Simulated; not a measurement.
**Electron–phonon scattering in AlIr in the L11 ordering**

Wanted: the electron–phonon coupling λ, α²F(ω) and the phonon-limited resistivity of AlIr in the L11 ordering, on meshes from cheap to dear.

Calculated with an electronic-structure code; DFT LDA, scalar-relativistic, plane waves, PAW.

The structure was built from a prototype and need not be the compound's stable phase.

### Step 1. The starting structure

Symmetry: R-3m, No. 166, trigonal system. The conventional cell has a = 2.792 Å, b = 2.792 Å, c = 13.676 Å, α = 90.00°, β = 90.00°, γ = 120.00°. Nearest to Al lie 6 Al at 2.79 Å and 6 Ir at 2.79 Å. Ir has 6 Ir at 2.79 Å and 6 Al at 2.79 Å nearest. Farther neighbours are not listed.

Structure file:

```cif
data_structure
_symmetry_space_group_name_H-M 'R-3m:H'
_symmetry_Int_Tables_number 166
_cell_length_a 2.7915
_cell_length_b 2.7915
_cell_length_c 13.6756
_cell_angle_alpha 90.000
_cell_angle_beta 90.000
_cell_angle_gamma 120.000
_cell_volume 92.29
loop_
_atom_site_label
_atom_site_type_symbol
_atom_site_symmetry_multiplicity
_atom_site_Wyckoff_symbol
_atom_site_fract_x
_atom_site_fract_y
_atom_site_fract_z
_atom_site_occupancy
Al1 Al 3 a 0.00000 0.00000 0.00000 1
Ir1 Ir 3 b 0.66667 0.33333 0.83333 1
```

### Step 2. Rough relaxation

Large forces or a large pressure at the start call for a first relaxation with loose thresholds.

The input, input.yaml:

```yaml
crystal:
  lattice:
    - [3.94779, 1.9739, 1.9739]
    - [1.9739, 3.94779, 1.9739]
    - [1.9739, 1.9739, 3.94779]
  atoms:
    - { symbol: Al, position: [0.0, 0.0, 0.0] }
    - { symbol: Ir, position: [0.5, 0.5, 0.5] }
kpoints:
  mp_grid: { grid: [9, 9, 9] }
hamiltonian:
  xc: lda
scf:
  occupations: { method: gaussian, width: 0.1 }
output:
  forces: true
  stress: true
  eigenvalues: true
relax:
  adjacent_minimum: "off"
  f_tol: 0.05
  max_steps: 80
  cell: { stress_tol: 0.5 }
```

Run with:

```console
$ dft run input.yaml --threads 4 --pin off --max-ram 8192MiB --backend cpu --events-out ev --progress --plain --runs-dir out
```

Numbers of over 12 decimals in the logs are rounded to 6 here.

Log:

```text
The last accepted step is kept in <dir> (removed where the run ends without a failure and the disk answers)
basis.fft_grid_basis auto: the FFT boxes are laid along the combinations [[1, 0, -1], [0, 1, -1], [0, 0, 1]] of the cell's own vectors, 2.792, 2.792 and 4.835 Å long. The dense box has 20×20×36 points. Along the cell's own vectors, as sized, it would have 36×36×36, 3.24 times as many. Of the 12 symmetry operations that the crystal satisfies within crystal.symmetry.tolerance (time reversal apart; of a slab, those that [...]
Engine: dft, aarch64-unknown-linux-gnu
Pseudopotentials: kind: paw
Pseudopotential: Al, paw, valence charge 3, recommended cutoff 420 eV (normal), Al.paw
Pseudopotential: Ir, paw, valence charge 17, recommended cutoff 420 eV (normal), Ir.paw
Functional definition: SPW92
  exchange = slater_x
  correlation = pw_c
Crystal: 2 atoms, lattice volume = 30.763 Å³
Basis set: ecut = 420 eV, 609 PW (Γ), FFT grids on a1−a3, a2−a3, a3
Bands: 14, of which v1, the nominal top of the filled ones, is band 10 counted from 1 (9 counted from 0)
Symmetry: 12 space group operations
Space group: R-3m (ITA 166), of the structure as read, at distance tolerance 3.1e-5 Å
k-points: 85 of 729
Non-local potential: Al, projectors of the file, l = 0: 2, l = 1: 2, l = 2: 1
Non-local potential: Ir, projectors of the file, l = 0: 3, l = 1: 2, l = 2: 2, l = 3: 1
PAW form: soft (Blöchl's): semilocal exchange-correlation on the pseudo side does not see the compensation charge
PAW frozen core: Al, regenerated for the run's functional, and the local potential with it (the file was generated under x = pbe(κ = 0.804, μ = 0.219515), c = pbe(β = 0.066725))
PAW frozen core: Ir, regenerated for the run's functional, and the local potential with it (the file was generated under x = pbe(κ = 0.804, μ = 0.219515), c = pbe(β = 0.066725))
PAW one-centre angular grid: Al, 110 points (default); XC on 64 Gauss nodes
PAW one-centre angular grid: Ir, 590 points (default); XC on 64 Gauss nodes
Initial density: superposition of atomic densities (neutral atoms: chi_scale 0, normalization atom), corrected by the library's trained network
Initial wavefunctions: pseudopotential atomic-orbital guess
Functional: x = slater, c = lda
SCF iter   1: F=—  HF=-12176.956247 eV  |F-HF|=—  |Δ(HF+E_count)|=         —  Δρ=5.44e-3  dr2=6.82e-3  ethr=1.77e-3  ⟨swp⟩=4.4  Hψ=5719  notcnv=0
preconditioner: auto → none  [metal: Δε(μ)=0.050 eV  Ē_g=8.303 eV  σ=0.100 eV  W_gap=0.27  n_scr=2 (ndim 8)  ℏωp=23.2 eV  f_vac=0.000  D(μ)=1.42/eV (n_scr^D=16)  sad-step TF]
SCF iter   2: F=—  HF=-12176.955910 eV  |F-HF|=—  |Δ(HF+E_count)|=   3.37e-4  Δρ=3.12e-3  dr2=3.44e-3  ethr=3.41e-5  ⟨swp⟩=1.0  Hψ=1871  notcnv=0
SCF iter   3: F=—  HF=-12176.955327 eV  |F-HF|=—  |Δ(HF+E_count)|=   5.82e-4  Δρ=2.96e-4  dr2=4.82e-5  ethr=1.72e-5  ⟨swp⟩=1.5  Hψ=1356  notcnv=0
SCF iter   4: F=—  HF=-12176.955327 eV  |F-HF|=—  |Δ(HF+E_count)|=   3.97e-7  Δρ=6.50e-5  dr2=1.24e-6  ethr=2.41e-7  ⟨swp⟩=2.0  Hψ=1502  notcnv=0
SCF iter   5: F=—  HF=-12176.955327 eV  |F-HF|=—  |Δ(HF+E_count)|=   5.04e-8  Δρ=2.20e-5  dr2=1.40e-7  ethr=6.20e-9  ⟨swp⟩=2.2  Hψ=1814  notcnv=0
SCF iter   6: F=-12176.955327 eV  HF=-12176.955327 eV  |F-HF|=9.35e-10  |Δ(HF+E_count)|=   2.82e-8  Δρ=2.60e-6  dr2=1.80e-9  ethr=5.00e-10  ⟨swp⟩=4.6  Hψ=4079  notcnv=0
SCF 1 converged in 6 iterations: F = -12176.955327 eV  dr2 = 1.80e-9
  greatest PAW one-centre occupation: 1.000 electrons in one spin orbital (limit 2), on the Ir atom at site 1 (counted from 0), in its partial waves of l = 0
relax step   1: F+E_penalty+E_count = -12176.95532699 eV  Δ(F+E_penalty+E_count) = +0.000e0 eV  max|allowed force component| = 3.576e-29 eV/Å  Δτ_max = 0.0000 Å  P = -20.932 GPa  Ω = 30.763 Å³  (6 SCF iters, dr2 threshold 1.00e-7 eV, accepted)
Crystal: 2 atoms, lattice volume = 28.550 Å³
Basis set: ecut = 420 eV, 549 PW (Γ), FFT grids on a1−a3, a2−a3, a3
Initial density: handed on by an earlier stage of this run
Initial wavefunctions: those handed on with the density
iter 1 solved again at ethr=8.17e-5 eV; its pass at ethr=3.10e-3 eV (dr2=1.63e-2 eV) is discarded
SCF iter   1: F=—  HF=-12177.305687 eV  |F-HF|=—  |Δ(HF+E_count)|=         —  Δρ=6.58e-3  dr2=1.68e-2  ethr=8.17e-5  ⟨swp⟩=1.0  Hψ=7712  notcnv=0
preconditioner: auto → none  [metal: Δε(μ)=0.026 eV  Ē_g=8.944 eV  σ=0.100 eV  W_gap=0.15  n_scr=2 (ndim 8)  ℏωp=24.1 eV  f_vac=0.000  D(μ)=1.12/eV (n_scr^D=2)]
SCF iter   2: F=—  HF=-12177.301794 eV  |F-HF|=—  |Δ(HF+E_count)|=   3.89e-3  Δρ=2.22e-3  dr2=7.94e-4  ethr=8.17e-5  ⟨swp⟩=1.0  Hψ=1190  notcnv=0
SCF iter   3: F=—  HF=-12177.301421 eV  |F-HF|=—  |Δ(HF+E_count)|=   3.73e-4  Δρ=5.39e-4  dr2=4.02e-5  ethr=3.97e-6  ⟨swp⟩=2.3  Hψ=1620  notcnv=0
SCF iter   4: F=—  HF=-12177.301399 eV  |F-HF|=—  |Δ(HF+E_count)|=   2.17e-5  Δρ=8.15e-5  dr2=1.51e-6  ethr=2.01e-7  ⟨swp⟩=2.8  Hψ=2001  notcnv=0
iter 5 did not close the SCF: its close was put off for the readings that it lacked (scf_convergence_deferred on its scf_iter line)
SCF iter   5: F=-12177.301399 eV  HF=-12177.301399 eV  |F-HF|=1.24e-8  |Δ(HF+E_count)|=   6.12e-7  Δρ=1.97e-5  dr2=3.95e-8  ethr=7.55e-9  ⟨swp⟩=2.4  Hψ=1900  notcnv=0
SCF iter   6: F=-12177.301399 eV  HF=-12177.301399 eV  |F-HF|=9.33e-10  |Δ(HF+E_count)|=   6.54e-9  Δρ=2.06e-6  dr2=1.29e-9  ethr=1.98e-10  ⟨swp⟩=1.8  Hψ=3603  notcnv=0
SCF 2 converged in 6 iterations: F = -12177.301399 eV  dr2 = 1.29e-9
relax step   2: F+E_penalty+E_count = -12177.30139864 eV  Δ(F+E_penalty+E_count) = -3.461e-1 eV  max|allowed force component| = 2.043e-28 eV/Å  Δτ_max = 0.0000 Å  P = -9.238 GPa  Ω = 28.550 Å³  energy of the carried Pulay correction = +7.212e-4 eV  (6 SCF iters, dr2 threshold 2.00e-7 eV, accepted)
Crystal: 2 atoms, lattice volume = 27.330 Å³
Basis set: ecut = 420 eV, 535 PW (Γ), FFT grids on a1−a3, a2−a3, a3
iter 1 solved again at ethr=3.47e-5 eV; its pass at ethr=3.10e-3 eV (dr2=6.94e-3 eV) is discarded
SCF iter   1: F=—  HF=-12177.476792 eV  |F-HF|=—  |Δ(HF+E_count)|=         —  Δρ=5.43e-3  dr2=6.90e-3  ethr=3.47e-5  ⟨swp⟩=2.1  Hψ=8084  notcnv=0
preconditioner: auto → none  [metal: Δε(μ)=0.065 eV  Ē_g=9.394 eV  σ=0.100 eV  W_gap=0.36  n_scr=2 (ndim 8)  ℏωp=24.6 eV  f_vac=0.000  D(μ)=1.46/eV (n_scr^D=16)]
SCF iter   2: F=—  HF=-12177.474829 eV  |F-HF|=—  |Δ(HF+E_count)|=   1.96e-3  Δρ=2.28e-3  dr2=7.83e-4  ethr=3.45e-5  ⟨swp⟩=1.0  Hψ=1190  notcnv=0
SCF iter   3: F=—  HF=-12177.474491 eV  |F-HF|=—  |Δ(HF+E_count)|=   3.39e-4  Δρ=5.12e-4  dr2=8.07e-5  ethr=3.91e-6  ⟨swp⟩=1.7  Hψ=1466  notcnv=0
SCF iter   4: F=—  HF=-12177.474469 eV  |F-HF|=—  |Δ(HF+E_count)|=   2.20e-5  Δρ=7.46e-5  dr2=7.09e-7  ethr=4.04e-7  ⟨swp⟩=1.4  Hψ=1374  notcnv=0
iter 5 did not close the SCF: its close was put off for the readings that it lacked (scf_convergence_deferred on its scf_iter line)
SCF iter   5: F=-12177.474468 eV  HF=-12177.474468 eV  |F-HF|=1.28e-8  |Δ(HF+E_count)|=   1.19e-7  Δρ=1.29e-5  dr2=2.35e-8  ethr=3.54e-9  ⟨swp⟩=2.1  Hψ=1590  notcnv=0
SCF iter   6: F=-12177.474468 eV  HF=-12177.474468 eV  |F-HF|=0.00e0  |Δ(HF+E_count)|=   5.20e-9  Δρ=1.84e-6  dr2=2.27e-10  ethr=1.17e-10  ⟨swp⟩=1.9  Hψ=3721  notcnv=0
SCF 3 converged in 6 iterations: F = -12177.474468 eV  dr2 = 2.27e-10
relax step   3: F+E_penalty+E_count = -12177.47446849 eV  Δ(F+E_penalty+E_count) = -1.731e-1 eV  max|allowed force component| = 3.418e-29 eV/Å  Δτ_max = 0.0000 Å  P = +0.062 GPa  Ω = 27.330 Å³  energy of the carried Pulay correction = +1.116e-3 eV  (6 SCF iters, dr2 threshold 2.00e-7 eV, accepted)
[...]
relax step   4: F+E_penalty+E_count = -12177.50681629 eV  Δ(F+E_penalty+E_count) = -3.235e-2 eV  max|allowed force component| = 1.041e-28 eV/Å  Δτ_max = 0.0000 Å  P = +2.868 GPa  Ω = 27.110 Å³  energy of the carried Pulay correction = +1.149e-3 eV  (6 SCF iters, dr2 threshold 2.00e-7 eV, accepted)
[...]
relax step   5: F+E_penalty+E_count = -12177.51441216 eV  Δ(F+E_penalty+E_count) = -7.596e-3 eV  max|allowed force component| = 9.203e-30 eV/Å  Δτ_max = 0.0000 Å  P = -0.063 GPa  Ω = 27.392 Å³  energy of the carried Pulay correction = +1.056e-3 eV  (6 SCF iters, dr2 threshold 2.00e-7 eV, accepted)
Initial wavefunctions: pseudopotential atomic-orbital guess (no wavefunctions were taken with the density)
iter 1 solved again at ethr=1.26e-8 eV; its pass at ethr=3.10e-3 eV (dr2=2.52e-6 eV) is discarded
SCF iter   1: F=—  HF=-12177.513772 eV  |F-HF|=—  |Δ(HF+E_count)|=         —  Δρ=2.36e-4  dr2=1.79e-6  ethr=1.26e-8  ⟨swp⟩=3.0  Hψ=9071  notcnv=0
preconditioner: auto → none  [insulator: Δε(μ)=0.125 eV  Ē_g=9.403 eV  σ=0.100 eV  W_gap=0.62  n_scr=2 (ndim 8)  ℏωp=24.6 eV  f_vac=0.000  D(μ)=0.71/eV (n_scr^D=2)  ε∞_Penn≈7.8]
SCF iter   2: F=—  HF=-12177.513774 eV  |F-HF|=—  |Δ(HF+E_count)|=   2.09e-6  Δρ=1.12e-4  dr2=3.55e-7  ethr=8.93e-9  ⟨swp⟩=1.0  Hψ=1190  notcnv=0
SCF iter   3: F=—  HF=-12177.513775 eV  |F-HF|=—  |Δ(HF+E_count)|=   2.29e-7  Δρ=9.61e-6  dr2=4.67e-9  ethr=1.78e-9  ⟨swp⟩=2.0  Hψ=1275  notcnv=0
iter 4 did not close the SCF: its close was put off for the readings that it lacked (scf_convergence_deferred on its scf_iter line)
SCF iter   4: F=-12177.513775 eV  HF=-12177.513775 eV  |F-HF|=7.64e-11  |Δ(HF+E_count)|=   2.67e-9  Δρ=1.70e-6  dr2=1.17e-10  ethr=2.34e-11  ⟨swp⟩=2.6  Hψ=2095  notcnv=0
iter 5 did not close the SCF: its close was put off for the readings that it lacked (scf_convergence_deferred on its scf_iter line)
SCF iter   5: F=-12177.513775 eV  HF=-12177.513775 eV  |F-HF|=3.64e-12  |Δ(HF+E_count)|=  9.82e-11  Δρ=1.82e-7  dr2=3.59e-12  ethr=1.00e-12  ⟨swp⟩=1.7  Hψ=1722  notcnv=0
SCF iter   6: F=-12177.513775 eV  HF=-12177.513775 eV  |F-HF|=7.28e-12  |Δ(HF+E_count)|=    0.00e0  Δρ=2.03e-8  dr2=3.09e-14  ethr=1.00e-12  ⟨swp⟩=1.1  Hψ=2738  notcnv=0
SCF 6 converged in 6 iterations: F = -12177.513775 eV  dr2 = 3.09e-14
relax step   6: F+E_penalty+E_count = -12177.51377455 eV  Δ(F+E_penalty+E_count) = +6.376e-4 eV  max|allowed force component| = 2.603e-29 eV/Å  Δτ_max = 0.0000 Å  P = -0.069 GPa  Ω = 27.392 Å³  stress off target by 1.75e-1 GPa  SCF on the basis re-selected at this cell (its energy is not comparable with the rows above)  (6 SCF iters)
basis re-selected at this cell: Δ(F+E_penalty+E_count) = +6.376e-4 eV, ΔP = -0.006 GPa vs the last step (what re-selecting the basis moved, of the pressure what is left beyond the Pulay correction that the steps carried, after the strain that the cell walked since its last selection, with what the two solves' SCF thresholds leave and, on support functions, any second-order correction that the steps lacked; it is no measure of the basis error at this ecutwfc). The dense FFT grid was sized anew with the basis: this SCF ran on 20×20×30 points, the steps before it on 20×20×36, so part of this shift can come from that change (see relax.cell in the input reference). [rest of the remark cut]
SCF converged after 6 iterations
Free energy (F): -12177.513775 eV
Harris-Foulkes:  -12177.513775 eV  (|F-HF|=7.28e-12)
Internal energy: -12177.510208 eV  (E = F + TS)
E sigma→0 (E₀):  -12177.511991 eV
Entropy (-TS):   -0.003567 eV (-1.783 meV/atom)
Fermi energy:    17.583595 eV
--- Per-component energies (eV) ---
  E_band       = -173.893938
  E_kinetic    = 652.367117
  E_local      = -1815.345771  (includes V_loc(G=0)·N_el)
  E_nonlocal   = 90.982079
  E_hartree    = 736.664467
  E_xc         = -308.073482
  E_vxc        = -332.156353  (∫ρ·V_xc dr)
  E_paw        = -9397.210077  (= ΣΔE_a)
  E_vpaw       = -243.069997  (= ΣTr[D̂ρ^β])
  E_aug_tail   = 0.000051  (compensation charges beyond the density's cutoff)
  E_ewald      = -2137.361911
  E_core_change = 0.467319  (= ΣΔE_core)
  E_smearing   = -0.003567  (= −TS)
  E_closure    = 0.000000  (closes the sum)
  Σ components = -12177.513775   (vs F -12177.513775, Δ=0.00e0)
--- Forces (eV/Å), atoms counted from 1 ---
  atom   1  Al    -0.00000000    -0.00000000     0.00000000
  atom   2  Ir     0.00000000    -0.00000000    -0.00000000
  max |Σ_I F_I| component: 5.02e-29 eV/Å
--- Stress (GPa, compression-positive) ---
       -0.068599      -0.053074      -0.053074
       -0.053074      -0.068599      -0.053074
       -0.053074      -0.053074      -0.068599
  P = ⅓ Tr σ = -0.0686 GPa (-0.686 kbar)
--- Band table (eV; the first three rows and the last of 85) ---
  k-point 0: bands = [... 6 lower, 14.6087, 14.6087, 16.1392, 16.5993, 16.5993, 22.4907, 29.8764, 29.8764]
  k-point 1: bands = [... 6 lower, 14.2751, 14.9066, 14.9545, 16.4622, 17.9443, 22.6201, 27.5538, 29.2734]
  k-point 2: bands = [... 6 lower, 13.7322, 13.9938, 15.8864, 16.1726, 19.0694, 23.0862, 24.4128, 28.4365]
  k-point 84: bands = [... 6 lower, 14.0421, 14.2947, 14.9397, 16.5277, 16.6525, 26.4419, 27.1177, 28.6543]
--- Relaxed structure (5 steps of the walk, 5 accepted, 1 SCFs on fresh bases) ---
  F+E_penalty+E_count = -12177.51377455 eV   max|allowed force component| = 2.603e-29 eV/Å   (the final SCF, on the basis selected at the relaxed cell)
  cell:  # Å, volume = 27.3920 Å³
    - [3.631353, 1.640758, 1.640758]
    - [1.640758, 3.631353, 1.640758]
    - [1.640758, 1.640758, 3.631353]
  atoms:
    - { symbol: Al, position: [0, 0, 0] }
    - { symbol: Ir, position: [0.5, 0.5, 0.5] }
```

The job ended after 3.1 s (4 threads of Arm Neoverse V2, shared host; peak memory 0.32 GiB; 11 s of CPU time).

Relaxation path:

```
step  energy less that of the first step (eV)  largest force component (eV/Å)  pressure (GPa)  volume (Å³)
   1                                   0.0000                          0.0000          -20.93        30.76
   2                                  -0.3461                          0.0000           -9.24        28.55
   3                                  -0.5191                          0.0000            0.06        27.33
   4                                  -0.5515                          0.0000            2.87        27.11
   5                                  -0.5591                          0.0000           -0.06        27.39
  6*                                  -0.5584                          0.0000           -0.07        27.39
```

Relaxation steps marked * repeat the geometry before them on a plane-wave basis chosen anew for their cell, so energy and pressure can jump there.

Forces are held to the 12 operations that the run works with; a distortion that breaks them can't arise in this run.

```
     cell as run  before  after   change
           a (Å)   4.835  4.309  -10.9 %
           b (Å)   4.835  4.309  -10.9 %
           c (Å)   4.835  4.309  -10.9 %
           α (°)   33.56  38.13  +13.6 %
           β (°)   33.56  38.13  +13.6 %
           γ (°)   33.56  38.13  +13.6 %
volume (Å³/atom)   15.38  13.70  -11.0 %
```

Final coordinates:

```cif
data_structure
_symmetry_space_group_name_H-M 'P 1'
_symmetry_Int_Tables_number 1
_cell_length_a 4.3094
_cell_length_b 4.3094
_cell_length_c 4.3094
_cell_angle_alpha 38.128
_cell_angle_beta 38.128
_cell_angle_gamma 38.128
_cell_volume 27.39
loop_
_atom_site_label
_atom_site_type_symbol
_atom_site_fract_x
_atom_site_fract_y
_atom_site_fract_z
_atom_site_occupancy
Al1 Al 0.00000 0.00000 0.00000 1
Ir2 Ir 0.50000 0.50000 0.50000 1
```

This step gave:

```yaml
pressure: -0.06860 GPa
volume_per_atom: 13.70 Å³
metallic_on_mesh: yes
gap_on_the_k_mesh: 0 eV
```

The largest force is now zero by symmetry and the largest stress component 0.069 GPa.

### Step 3. Relaxing cell and atoms

The structure is brought to rest under this functional.

input.yaml, the sections that differ from step 2:

```yaml
crystal:
  lattice:
    - [3.6313528724, 1.6407577132, 1.6407577132]
    - [1.6407577132, 3.6313528724, 1.6407577132]
    - [1.6407577132, 1.6407577132, 3.6313528724]
  atoms:
    - { symbol: Al, position: [0.0, 0.0, 0.0] }
    - { symbol: Ir, position: [0.5, 0.5, 0.5] }
kpoints:
  mp_grid: { grid: [12, 12, 12] }
relax:
  adjacent_minimum: "off"
  f_tol: 0.005
  max_steps: 80
  cell: { stress_tol: 0.05 }
# hamiltonian, scf, output: as in step 2
```

Log:

```text
[the first part of the log is left out]
  E_xc         = -308.083058
  E_vxc        = -332.170324  (∫ρ·V_xc dr)
  E_paw        = -9397.180650  (= ΣΔE_a)
  E_vpaw       = -243.028425  (= ΣTr[D̂ρ^β])
  E_aug_tail   = 0.000048  (compensation charges beyond the density's cutoff)
  E_ewald      = -2134.355064
  E_core_change = 0.467319  (= ΣΔE_core)
  E_smearing   = -0.004087  (= −TS)
  E_closure    = 0.000000  (closes the sum)
  Σ components = -12177.510725   (vs F -12177.510725, Δ=0.00e0)
[...]
--- Stress (GPa, compression-positive) ---
        0.003687       0.004672       0.004672
        0.004672       0.003687       0.004672
        0.004672       0.004672       0.003687
  P = ⅓ Tr σ = 0.0037 GPa (0.037 kbar)
--- Band table (eV; the first three rows and the last of 189) ---
[...]
--- Relaxed structure (4 steps of the walk, 4 accepted, 1 SCFs on fresh bases) ---
[...]
cell:  # Å, volume = 27.3467 Å³
    - [3.640190, 1.657224, 1.657224]
    - [1.657224, 3.640190, 1.657224]
    - [1.657224, 1.657224, 3.640190]
  atoms:
    - { symbol: Al, position: [0, 0, 0] }
    - { symbol: Ir, position: [0.5, 0.5, 0.500000] }
```

Wall time 4.7 s (4 threads); peak memory 0.38 GiB; 17 s of CPU time.

Relaxation path:

```
step  energy less that of the first step (eV)  largest force component (eV/Å)  pressure (GPa)  volume (Å³)
   1                                   0.0000                          0.0000           -0.20        27.39
   2                                  -0.0011                          0.0000            1.01        27.23
   3                                  -0.0019                          0.0000           -0.11        27.36
   4                                  -0.0019                          0.0000            0.00        27.35
   5                                  -0.0019                          0.0000            0.00        27.35
```

The log counts 1 steps on a newly chosen plane-wave basis, not all of them marked here; energy and pressure can jump at such steps.

```
conventional cell, symmetrised  before   after  change
                         a (Å)   2.815   2.804  -0.4 %
                         b (Å)   2.815   2.804  -0.4 %
                         c (Å)  11.973  12.046  +0.6 %
              volume (Å³/atom)   13.70   13.67  -0.2 %
```

Final coordinates:

```xyz
2
Lattice="3.6402 1.6572 1.6572 1.6572 3.6402 1.6572 1.6572 1.6572 3.6402" Properties=species:S:1:pos:R:3 pbc="T T T"
Al    0.0000    0.0000    0.0000
Ir    3.4773    3.4773    3.4773
```

This step gave:

```
pressure        : 0.003687 GPa
volume per atom : 13.67 Å³
```

The largest force is now zero by symmetry and the largest stress component 0.0047 GPa.

(Continued in part 2 of 4.)

[Logs are printed without paths, hosts, clocks, repeated set-up lines and the standing remarks that a program may print on its own settings, such as how far it seeks lower states.]

[Hosts, paths, dates, database ids (printed as entryN), source tags and the programs' standing remarks are cut or masked in the printed files.]
